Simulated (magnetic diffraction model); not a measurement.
# Which magnetic order? YbGePd₂

Space group Pnma (no. 62), a = 7.2420 Å, b = 6.9910 Å, c = 5.4870 Å.

| site | atom | x | y | z |
| --- | --- | --- | --- | --- |
| 4c | Yb | 0.9706 | 3/4 | 0.3521 |
| 8d | Pd | 0.1856 | 0.4414 | 0.0916 |
| 4c | Ge | 0.6196 | 3/4 | 0.6414 |

This is a made-up structure (elements placed in a structure type, unrelaxed), so the numbers test the method and describe no known phase.

Only Yb is taken to order (form factors of Yb3+); orders and moment sizes are assumed, and not adapted to the symmetry. Radiation: neutrons of λ = 2.52 Å, 3° to 65°; isotropic B of 0.36 Å² (Yb), 0.64 Å² (Pd) and 0.61 Å² (Ge). The intensities are simulated: I ∝ L Σ (|F_N|² + |F_M⊥|²) for unpolarised neutrons, with F_M = 2.695 fm/μB × Σ f(s) S exp(2πi Q·r) exp(−B s²) at Q = H ± k (one set where k and −k are equivalent), only the part normal to Q counting and L = 1/(sin²θ cos θ). For collinear order S is the moment m, which repeats by lattice and centring translations R with the sign exp(−2πi k·R). Form factors are spin-only for 3d ions and dipole or tabulated for f ions, scattering lengths are Sears's of 1992, and absorption is left out. A label names one of the reflections at its angle. The strongest nuclear line in the range is 100, and lines under 0.2 are left out.

Above the ordering temperature:

```tsv
2θ (°)	index	I
33.95	(0 1 1)	0.7
39.73	(1 1 1)	1.6
40.73	(2 0 0)	2.4
42.26	(0 2 0)	19.0
49.28	(2 0 1)	5.7
54.03	(2 1 1)	38.6
54.96	(1 2 1)	14.2
58.83	(1 0 2)	6.7
60.13	(2 2 0)	48.8
63.09	(1 1 2)	100.0
```

Below it (cell unchanged):

```
2θ (°)      I
 20.04   20.0
 26.55    4.2
 29.02    0.3
 33.49    0.4
 33.95    0.7
 39.73   10.8
 40.73    2.4
 42.26   19.0
 47.19    1.3
 49.28    7.8
 50.60    0.7
 54.03   39.0
 54.96   14.3
 58.83    7.1
 59.12    3.7
 60.13   48.8
 62.93    1.5
 63.09  100.0
```

**Question.** Find the propagation vector, then choose among these models:
A. collinear moments along [010], 2.3 μB on Yb; signs + at (0.9706, 3/4, 0.3521), − at (0.5294, 1/4, 0.8521), − at (0.4706, 3/4, 0.1479), + at (0.0294, 1/4, 0.6479)
B. collinear moments along [111], 2.3 μB on Yb; signs + at (0.9706, 3/4, 0.3521), − at (0.5294, 1/4, 0.8521), − at (0.4706, 3/4, 0.1479), + at (0.0294, 1/4, 0.6479)
C. collinear moments along [010], 2.3 μB on Yb; signs + at (0.9706, 3/4, 0.3521), − at (0.5294, 1/4, 0.8521), + at (0.4706, 3/4, 0.1479), − at (0.0294, 1/4, 0.6479)
D. collinear moments along [111], 2.3 μB on Yb; signs + at (0.9706, 3/4, 0.3521), − at (0.5294, 1/4, 0.8521), + at (0.4706, 3/4, 0.1479), − at (0.0294, 1/4, 0.6479)

No line moves, and magnetic intensity falls on nuclear lines such as the one at 39.73°; new lines at (1 0 0), (0 0 1) and (1 1 0) have whole indices that obey the lattice centring, at places with no nuclear intensity to speak of, so the magnetic cell equals the chemical primitive cell: k = 0.

Magnetic intensity, observed (below minus above) and for each model:

| 2θ (°) | index | observed | A | B | C | D |
| --- | --- | --- | --- | --- | --- | --- |
| 20.04 | (1 0 0) | 20.0 | 20.0 | 12.0 | <0.2 | <0.2 |
| 20.77 | (0 1 0) | <0.2 | <0.2 | <0.2 | <0.2 | 12.1 |
| 26.55 | (0 0 1) | 4.2 | 4.2 | 3.2 | 7.5 | 5.8 |
| 39.73 | (1 1 1) | 9.2 | 9.2 | 8.8 | 5.1 | 4.9 |
| 46.14 | (2 1 0) | <0.2 | <0.2 | <0.2 | 5.2 | 4.0 |
| 47.19 | (1 2 0) | 1.3 | 1.3 | 4.4 | <0.2 | <0.2 |
| 58.83 | (1 0 2) | 0.4 | 0.4 | 0.3 | 4.1 | 3.1 |
| 59.12 | (0 1 2) | 3.7 | 3.7 | 3.2 | 0.3 | 0.3 |

Model A matches.

The absence at (0 1 0) is telling: the sublattices cancel there.

The structure used: k = (0 0 0), collinear moments along [010], 2.3 μB on Yb; signs + at (0.9706, 3/4, 0.3521), − at (0.5294, 1/4, 0.8521), − at (0.4706, 3/4, 0.1479), + at (0.0294, 1/4, 0.6479).

[Logs are printed without paths, hosts, clocks, repeated set-up lines and the standing remarks that a program may print on its own settings, such as how far it seeks lower states.]
